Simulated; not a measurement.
# 1T-MgBr2 monolayer in a perpendicular field

Wanted: the out-of-plane response of the 1T-MgBr2 monolayer. A positive field points along +c.

Program: an electronic-structure code. Level of theory: plane-wave DFT, PBEsol-D3(BJ), built-in PAW (set soft_1); PAW set soft_1, in the first sound run; inputs show where later runs differ. Results are calculated unless marked as measured.

This is a report of a sequence of runs, with most program output left out.

## Step 1: Set-up

The cell holds 3 atoms: 2 Br and 1 Mg. Cell: a = 3.880 Å, b = 3.880 Å, c = 35.976 Å, α = 90.0°, β = 90.0°, γ = 120.0°. Vacuum lies along c.

## Step 2: Relaxation

The starting cell is a guess, so the in-plane lattice and the atoms are relaxed first, with the slab cut off from its images along the normal.

File input.yaml:

```yaml
crystal:
  lattice:
    - [3.88, 0.0, 0.0]
    - [-1.94, 3.3601785667, 0.0]
    - [0.0, 0.0, 35.9762123633]
  atoms:
    - { symbol: Br, position: [0.6666666667, 0.3333333333, 0.4655854216] }
    - { symbol: Mg, position: [0.0, 0.0, 0.5] }
    - { symbol: Br, position: [0.3333333333, 0.6666666667, 0.5344145784] }
  periodic: [true, true, false]
kpoints:
  mp_grid: { grid: [12, 12, 1] }
hamiltonian:
  xc: pbesol
  dispersion: d3bj
  pseudopotentials: { kind: paw, paw: { folder: soft_1 }, xc_functional: pbe }
scf:
  occupations: { method: fermi_dirac, width: 0.05 }
  convergence: { dr2_threshold: 1.0e-09 }
relax:
  f_tol: 0.004
  max_steps: 90
  cell: {}
output:
  write_potential: true
  write_density: true
  volumetric_format: npy
```

Launch:

```sh
$ dft run input.yaml --threads 4 --pin off --max-ram 6144MiB --backend cpu --events-out ev --progress --plain --runs-dir out
```

Wall time 15 s (4 threads of Intel Xeon Platinum 8488C (Sapphire Rapids), shared host); peak memory 0.75 GiB; 53 s of CPU time.

The steps of the relaxation:

```csv
step,energy less that of the first step (eV),largest force component (eV/Å),volume (Å³)
1,0.0000,1.6145,469.04
2,-0.3520,0.2546,468.31
3,-0.3789,0.0115,458.35
4,-0.3870,0.0630,448.08
5,-0.3885,0.0195,444.03
6,-0.3886,0.0003,443.65
7*,-0.3883,0.0004,443.65
```

Relaxation steps marked * repeat the geometry before them on a plane-wave basis chosen anew for their cell, so energy and pressure can jump there.

The run keeps the 12 symmetry operations that it works with, so distortions that break them were not tested.

| cell as run | before | after | change |
| --- | --- | --- | --- |
| a (Å) | 3.880 | 3.774 | -2.7 % |
| b (Å) | 3.880 | 3.774 | -2.7 % |

The atoms that moved most (Å, along periodic axes as changes of fractional coordinates times the final cell, across vacuum about the mean position):

```csv
atom,dx,dy,dz,length
Br1,0.000,0.000,-0.276,0.276
Br3,0.000,0.000,0.276,0.276
```

The relaxed structure:

```xyz
3
Lattice="3.7735 0.0000 0.0000 -1.8868 3.2680 0.0000 0.0000 0.0000 35.9762" Properties=species:S:1:pos:R:3
Br    1.8868    1.0893   16.4739
Mg    0.0000    0.0000   17.9881
Br    0.0000    2.1786   19.5023
```

Numbers from this step:

* gap on the k-mesh: 4.866 eV

The lattice constant a goes from 3.880 to 3.774 Å.

## Step 3: Single point, field 0

A sawtooth potential applies the field, turning back in the middle of the vacuum. With the dipole correction the typed value is the field outside the slab. The induced dipole is small, so the SCF threshold is tight.

The cell differs from the one that the last finished run ended in (c 35.976 → 21.028 Å).

File input.yaml:

```yaml
crystal:
  lattice:
    - [3.7735081321, 0.0, 0.0]
    - [-1.8867540661, 3.2679539038, 0.0]
    - [0.0, 0.0, 21.0284470447]
  atoms:
    - { symbol: Br, position: [0.6666666667, 0.3333333333, 0.427991662] }
    - { symbol: Mg, position: [0.0, 0.0, 0.5] }
    - { symbol: Br, position: [0.3333333333, 0.6666666667, 0.572008338] }
kpoints:
  mp_grid: { grid: [12, 12, 1] }
  band_path:
    path: [[0, 0, 0], [0.5, 0, 0], [0.33333333, 0.33333333, 0], [0, 0, 0]]
    npoints: 16
hamiltonian:
  xc: pbesol
  dispersion: d3bj
  pseudopotentials: { kind: paw, paw: { folder: soft_1 }, xc_functional: pbe }
scf:
  occupations: { method: fermi_dirac, width: 0.02585 }
  convergence: { dr2_threshold: 1.0e-10 }
efield:
  axis: 3
  dipole_correction: true
  ramp_position: 0.97
  ramp_width: 0.06
  amplitude: 0
output:
  dos: { projected: true, e_range: [-6, 5] }
  bader: true
  write_potential: true
  write_density: true
  volumetric_format: npy
  elf: true
```

The job ended after 9.7 s (4 threads; peak memory 0.53 GiB).

This step gave:

```
dipole along the normal            : -3.99e-7 e·Å
gap along the path                 : 4.866 eV
smallest direct gap along the path : 4.866 eV
ionisation energy, upper face      : 7.274 eV
electron affinity, upper face      : 2.408 eV
gap, the smaller of path and mesh  : 4.866 eV
```

Running mean over a fixed 2.8 Å (it still follows the layers) of the planar mean; the ramp of the sawtooth is left out. Electron's electrostatic potential energy less the Fermi level against z:

```
z (Å)  electron's electrostatic potential energy less the Fermi level (eV)
  3.0                                                                 4.82
  3.5                                                                 4.82
  4.0                                                                 4.82
  4.5                                                                 4.82
  5.0                                                                 4.82
  5.5                                                                 4.82
  6.0                                                                 4.79
  6.5                                                                 4.68
  7.0                                                                 4.09
  7.5                                                                 2.25
  8.0                                                              -0.0998
  8.5                                                                -1.80
  9.0                                                                -3.75
  9.5                                                                -5.90
 10.0                                                                -6.42
 10.5                                                                -6.25
 11.0                                                                -6.40
 11.5                                                                -5.98
 12.0                                                                -3.88
 12.5                                                                -1.89
 13.0                                                               -0.224
 13.5                                                                 2.11
 14.0                                                                 4.02
 14.5                                                                 4.66
 15.0                                                                 4.79
 15.5                                                                 4.82
 16.0                                                                 4.82
 16.5                                                                 4.82
 17.0                                                                 4.82
 17.5                                                                 4.82
 18.0                                                                 4.82
```

The density of states has structure finer than the step of the table below, so its rows give means over 0.25 eV, whole bins alone (the curve runs from -6 to 4.34 eV). Peaks (eV: height): -5.610: 6.20, -5.370: 13.3, -5.090: 5.53, -3.850: 5.60, -3.330: 7.73, -2.940: 14.0, 3.900: 6.12.

Density of states against energy, zero at the Fermi level of the run, which the smearing sets inside the gap; means over each step:

```
energy (eV)  density of states (states/eV a cell)
      -5.75                                  2.52
      -5.50                                  4.56
      -5.25                                  3.25
      -5.00                                  2.31
      -4.75                                  1.31
      -4.50                                  1.27
      -4.25                                  2.22
      -4.00                                  3.74
      -3.75                                  3.74
      -3.50                                  3.15
      -3.25                                  5.47
      -3.00                                  9.66
      -2.75                                  3.30
      -2.50                                  1.11
      -2.25                                     0
      -2.00                                     0
      -1.75                                     0
      -1.50                                     0
      -1.25                                     0
      -1.00                                     0
      -0.75                                     0
      -0.50                                     0
      -0.25                                     0
       0.00                                     0
       0.25                                     0
       0.50                                     0
       0.75                                     0
       1.00                                     0
       1.25                                     0
       1.50                                     0
       1.75                                     0
       2.00                                     0
       2.25                                     0
       2.50                                0.0893
       2.75                                 0.212
       3.00                                 0.520
       3.25                                  1.26
       3.50                                  1.64
       3.75                                  2.70
       4.00                                  2.46
```

Projected DOS per atom over height of the atomic layer and energy from the Fermi level. Layers: Br Mg Br from below.

Ten even steps from '0' (0.00 states/eV) to '9' (3.52 states/eV), each cell a mean:
```
010
030
010
000
000
000
000
000
000
000
000
000
000
000
101
909
505
505
202
202
404
212
```
Columns: height of the atomic layer (Å) from 9 to 12.0; rows upwards: energy from the Fermi level (eV) from -5.96 to 4.3.

The electronic bands at the labelled points (eV, zero at the Fermi level of the run, which the smearing sets inside the gap):

| point | band 9 | band 10 | band 11 | band 12 | band 13 | band 14 | band 15 | band 16 |
| --- | --- | --- | --- | --- | --- | --- | --- | --- |
| Γ | -2.78 | -2.78 | -2.45 | -2.45 | 2.41 | 3.52 | 4.60 | 4.65 |
| halfway | -3.75 | -3.24 | -2.95 | -2.68 | 3.71 | 4.25 | 5.01 | 5.48 |
| M | -3.80 | -3.60 | -3.17 | -2.93 | 2.98 | 4.22 | 4.65 | 6.06 |
| halfway | -4.28 | -3.90 | -3.27 | -3.10 | 3.61 | 5.01 | 5.27 | 6.26 |
| K | -4.98 | -4.36 | -3.22 | -3.22 | 3.94 | 5.53 | 5.53 | 7.18 |
| halfway | -4.10 | -3.27 | -3.14 | -2.86 | 4.11 | 4.89 | 4.92 | 5.85 |
| Γ | -2.78 | -2.78 | -2.45 | -2.45 | 2.41 | 3.52 | 4.60 | 4.65 |

Valence density in the ca plane at fractional y = 0.000, with atoms of Mg within 0.2 Å of it. It is the smooth field of the valence electrons, not physical close to the nuclei.

Ten steps, logarithmic in the rise over the least value, from '0' (0 e/Å³) to '9' (24 e/Å³), each cell a mean:
```
00000000000000000000001687300000000000000000
00000000000000000000000243100000000000000000
00000000000000000000111000011100000000000000
00000000000000000001111000111110000000000000
00000000000000000011211000112210000000000000
00000000000000000011211000112110000000000000
00000000000000000001111000111100000000000000
00000000000000000000000111000000000000000000
00000000000000000000001476200000000000000000
00000000000000000000002798400000000000000000
```
Columns run along c (16.0 Å, from fractional 0.08 to 0.84 of the cell), rows up along a (3.8 Å). Atoms in or near the plane, at fractional coordinates: Mg at (0.50, 0.00).

ELF in the ca plane at fractional y = 0.000, with atoms of Mg within 0.2 Å of it. It is the smooth field of the valence electrons, not physical close to the nuclei.

Ten even steps from '0' (0.00) to '9' (0.80), each cell a mean:
```
00000000000000000000000333201000000000000000
00000000000000000012331121023221000000000000
00000000000000001356775101367754200000000000
00000000000000013589997412689987420000000000
00000000000000024799998412799998521000000000
00000000000000014689998412699997520000000000
00000000000000002468887311588875310000000000
00000000000000000134553010145532100000000000
00000000000000000001110233111100000000000000
00000000000000000000001313200000000000000000
```
Columns run along c (16.0 Å, from fractional 0.08 to 0.84 of the cell), rows up along a (3.8 Å). Atoms in or near the plane, at fractional coordinates: Mg at (0.50, 0.00).

Electrostatic potential energy in the ca plane at fractional y = 0.000, with atoms of Mg within 0.2 Å of it. With pseudopotentials it is smooth inside the atoms' cores, unlike the true potential.

Ten even steps from '0' (-18 eV) to '9' (3 eV), each cell a mean:
```
99999999999999999999862000057999999999999999
99999999999999999999875100368999999999999999
99999999999999999998877655678899999999999999
99999999999999999987777777777789999999999999
99999999999999999987667888876679999999999999
99999999999999999987677888876789999999999999
99999999999999999998777766777889999999999999
99999999999999999999876423578899999999999999
99999999999999999999873000158999999999999999
99999999999999999999861000047899999999999999
```
Columns run along c (16.0 Å, from fractional 0.08 to 0.84 of the cell; values clipped at the 3rd and 97th percentile), rows up along a (3.8 Å). Atoms in or near the plane, at fractional coordinates: Mg at (0.50, 0.00).

The gap is 4.87 eV, with the valence edge 7.27 eV and the conduction edge 2.41 eV under the upper vacuum level.

## Step 4: Atoms held, field 0.1 V/Å

input.yaml, as its differences from that of step 3:

```diff
@@ -24,8 +24,6 @@
   dipole_correction: true
-  ramp_position: 0.97
-  ramp_width: 0.06
-  amplitude: 0
+  ramp_position: 0.9477
+  ramp_width: 0.1046
+  amplitude: 0.1
 output:
-  dos: { projected: true, e_range: [-6, 5] }
-  bader: true
   write_potential: true
@@ -33,2 +31 @@
   volumetric_format: npy
-  elf: true
```

Wall time 3.5 s (4 threads); peak memory 0.46 GiB; 12 s of CPU time.

The dipole is 0.0302 e·Å, and the gap 4.860 eV.

## Step 5: Single point, field -0.1 V/Å

input.yaml, as its differences from that of step 4:

```diff
@@ -26,3 +26,3 @@
   ramp_width: 0.1046
-  amplitude: 0.1
+  amplitude: -0.1
 output:
```

The job ended after 3.4 s (4 threads; peak memory 0.49 GiB; 12 s of CPU time).

The dipole is -0.0302 e·Å, and the gap 4.860 eV.

## Step 6: Atoms held, field 0.2 V/Å

input.yaml, as its differences from that of step 5:

```diff
@@ -26,3 +26,3 @@
   ramp_width: 0.1046
-  amplitude: -0.1
+  amplitude: 0.2
 output:
```

Wall time 4.2 s (4 threads); peak memory 0.49 GiB; 15 s of CPU time.

The dipole is 0.0603 e·Å, and the gap 4.841 eV.

## Step 7: Atoms held, field -0.2 V/Å

input.yaml, as its differences from that of step 6:

```diff
@@ -26,3 +26,3 @@
   ramp_width: 0.1046
-  amplitude: 0.2
+  amplitude: -0.2
 output:
```

Run time: 4.1 s. Hardware: 4 threads; peak memory 0.49 GiB.

The dipole is -0.0603 e·Å, and the gap 4.841 eV.

## Step 8: Atoms held, field 0.35 V/Å

input.yaml, as its differences from that of step 7:

```diff
@@ -24,6 +24,8 @@
   dipole_correction: true
-  ramp_position: 0.9477
-  ramp_width: 0.1046
-  amplitude: -0.2
+  ramp_position: 0.9198
+  ramp_width: 0.1603
+  amplitude: 0.35
 output:
+  dos: { projected: true, e_range: [-6, 5] }
+  bader: true
   write_potential: true
@@ -31 +33,2 @@
   volumetric_format: npy
+  elf: true
```

Run time: 8.5 s. Hardware: 4 threads; peak memory 0.49 GiB; 31 s of CPU time.

The dipole is 0.106 e·Å, and the gap 4.787 eV.

## Step 9: Response, atoms held

This step: plane-wave DFT, PBEsol-D3(BJ), built-in PAW (set soft_1); response to a field along the normal, atoms held; PAW set soft_1.

The dipoles give the slope, and the difference of two potentials shows where the field is screened.

This step gave:

```yaml
equivalent_conductor_thickness_p_eps_0ae: 4.425 Å
distance_between_the_outer_atoms: 3.028 Å
```

Dipole of the cell against applied field:

```
applied field (V/Å)  dipole of the cell (e·Å)
             -0.200                   -0.0603
             -0.100                   -0.0302
              0.000                   -4.0e-7
              0.100                    0.0302
              0.200                    0.0603
              0.350                     0.106
```

Local field over the applied field, running mean. From the potentials at -0.1 and 0.1 V/Å; running mean over 2.5 Å. Local field over applied field against z:

```csv
z (Å),local field over applied field
4.09,1.000
4.38,1.000
4.82,0.999
5.11,0.997
5.55,0.992
5.84,0.984
6.13,0.970
6.57,0.924
6.86,0.869
7.16,0.793
7.59,0.653
7.89,0.553
8.32,0.406
8.62,0.321
8.91,0.261
9.35,0.222
9.64,0.222
9.93,0.227
10.37,0.227
10.66,0.227
11.10,0.227
11.39,0.222
11.68,0.222
12.12,0.261
12.41,0.321
12.70,0.406
13.14,0.553
13.43,0.653
13.87,0.793
14.16,0.869
14.46,0.924
14.90,0.970
15.19,0.984
15.48,0.992
15.92,0.997
16.21,0.999
16.65,1.000
16.94,1.000
```

Electrons, planar mean, per unit field. Table of induced electron density by z:

```csv
z (Å),induced electron density (e/Å³ per V/Å)
4.09,6.7e-7
4.38,1.5e-6
4.82,4.7e-6
5.11,1.0e-5
5.55,3.1e-5
5.84,6.3e-5
6.13,1.3e-4
6.57,3.5e-4
6.86,6.7e-4
7.16,0.00123
7.59,0.00261
7.89,0.00352
8.32,0.00301
8.62,0.00154
8.91,7.3e-4
9.35,-2.1e-5
9.64,-0.00138
9.93,-0.00232
10.37,-6.9e-4
10.66,6.9e-4
11.10,0.00232
11.39,0.00138
11.68,2.1e-5
12.12,-7.3e-4
12.41,-0.00154
12.70,-0.00301
13.14,-0.00352
13.43,-0.00261
13.87,-0.00123
14.16,-6.7e-4
14.46,-3.5e-4
14.90,-1.3e-4
15.19,-6.3e-5
15.48,-3.1e-5
15.92,-1.0e-5
16.21,-4.7e-6
16.65,-1.5e-6
16.94,-6.7e-7
```

The smaller of the gaps on the path and on the k-mesh, counted as 0 under 0.03 eV; in a wide-gap layer a fall can come from a state in the tilted vacuum. Gap against applied field:

| applied field (V/Å) | gap (eV) |
| --- | --- |
| -0.200 | 4.84 |
| -0.100 | 4.86 |
| 0.000 | 4.87 |
| 0.100 | 4.86 |
| 0.200 | 4.84 |
| 0.350 | 4.79 |

By hand: between -0.1 and 0.1 V/Å the dipole changes by 0.06031 e·Å, a slope of 0.3015 e·Å²/V. A perfect conductor of thickness t has p = ε₀AEt, so t = 180.95 × 0.3015 / 12.332 = 4.42 Å (e/ε₀ = 180.95 V·Å, A in Å²).

The induced dipole is that of a conductor 4.42 Å thick.

## Step 10: Field on, atoms free, field 0.1 V/Å

This step: plane-wave DFT, PBEsol-D3(BJ), built-in PAW (set soft_1); PAW set soft_1.

Now the atoms may follow the field. A weak field makes forces of meV/Å to tens of meV/Å, so the force tolerance is set well below the usual one.

input.yaml, the sections that differ from step 8:

```yaml
kpoints:
  mp_grid: { grid: [12, 12, 1] }
efield:
  axis: 3
  dipole_correction: true
  ramp_position: 0.9477
  ramp_width: 0.1046
  amplitude: 0.1
relax:
  f_tol: 0.001
  max_steps: 60
output:
  write_potential: true
  write_density: true
  volumetric_format: npy
# crystal, hamiltonian, scf: as in step 8
```

Wall time 5.5 s (4 threads); peak memory 0.51 GiB; 19 s of CPU time.

Hardly anything moved in the relaxation; the energy changed by under 0.2 meV an atom.

Numbers from this step:

* gap on the k-mesh: 4.863 eV
* dipole along the normal: 0.03252 e·Å

The relaxation took 3 steps and lowered the energy by 1.2e-4 eV; the largest force on the free atoms ends at 1.2e-4 eV/Å.

The dipole is 0.0325 e·Å, and the gap on the mesh 4.863 eV.

## Step 11: Relaxing in the field, field -0.1 V/Å

The opposite sign, again from the field-free geometry; the difference of the two cancels what relaxes without a field.

input.yaml, as its differences from that of step 10:

```diff
@@ -23,3 +23,3 @@
   ramp_width: 0.1046
-  amplitude: 0.1
+  amplitude: -0.1
 relax:
```

Elapsed: 6.8 s, on 4 threads; peak memory 0.5 GiB; 23 s of CPU time.

No atom moved by 0.005 Å in the relaxation.

Numbers from this step:

- dipole along the normal: -0.03252 e·Å

The relaxation took 4 steps and lowered the energy by 1.2e-4 eV; the largest force on the free atoms ends at 2.4e-4 eV/Å.

The dipole is -0.0325 e·Å, and the gap on the mesh 4.863 eV.

(Part 1 of 2 ends here.)

[Logs are printed without paths, hosts, clocks, repeated set-up lines and the standing remarks that a program may print on its own settings, such as how far it seeks lower states.]

[Hosts, paths, dates, database ids (printed as entryN), source tags and the programs' standing remarks are cut or masked in the printed files.]

[Maps of the electrostatic potential energy from the program leave out the sawtooth potential of an applied field or a dipole correction, so their vacuum need not be flat; planar profiles and work functions include it.]
